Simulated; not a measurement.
## A hypothetical structure for TbIn2Sn2

Symmetry: P-3m1, No. 164, trigonal system. Conventional cell: a = 4.917 Å, b = 4.917 Å, c = 7.181 Å, α = 90.00°, β = 90.00°, γ = 120.00°. Nearest to Tb lie 6 Sn at 3.27 Å. Nearest to Sn lie 4 In at 2.97 to 3.04 Å and 3 Tb at 3.27 Å. Nearest to In lie 4 Sn at 2.97 to 3.04 Å. Farther neighbours are not listed.

- method: DFT, PBE, plane-wave PAW, default files, scalar-relativistic, ferromagnetic start, cell and ions relaxed at zero pressure (and 1 further level or step)
- program: unnamed code
- settings of one run: cutoff 420 eV, 7×7×4 k-mesh, Fermi-Dirac occupations, smearing width 0.05 eV, collinear spin, starting moments 6 0 0 0 0 μB
- cost: 2 runs, 92 s in all on 4 threads of Intel Xeon Platinum 8488C (Sapphire Rapids), shared host (the runs of this entry)
- notes: In doubt: a part-filled 4f shell, where there is one, can sit in one of many states, so energies may not be the lowest and differences between runs may mislead; derivatives with an open 4f shell can jump between states, which bears on forces and vibrations. The run is spin-polarised, with a total moment of 5.74 μB a cell (absolute 5.87). The f shell may be open and has no Hubbard U, so its place in energy and the volume are uncertain. Bands cross the Fermi level, so it is a metal or semimetal at this level. Spin-orbit coupling is left out, which can matter for elements this heavy.
- space group, relaxed: P-3m1
- conventional cell: a = 4.917, b = 4.917, c = 7.181 Å; α = 90.0°, β = 90.0°, γ = 120.0°
- volume per atom: 30.07 Å³ (guess 29.14)
- total moment: 5.74 μB in the cell of 5 atoms

TbIn2Sn2 relaxes to P-3m1 with a = 4.917, b = 4.917 and c = 7.181 Å. The guessed volume was 3 % too small.

[Hosts, paths, dates, database ids (printed as entryN), source tags and the programs' standing remarks are cut or masked in the printed files.]
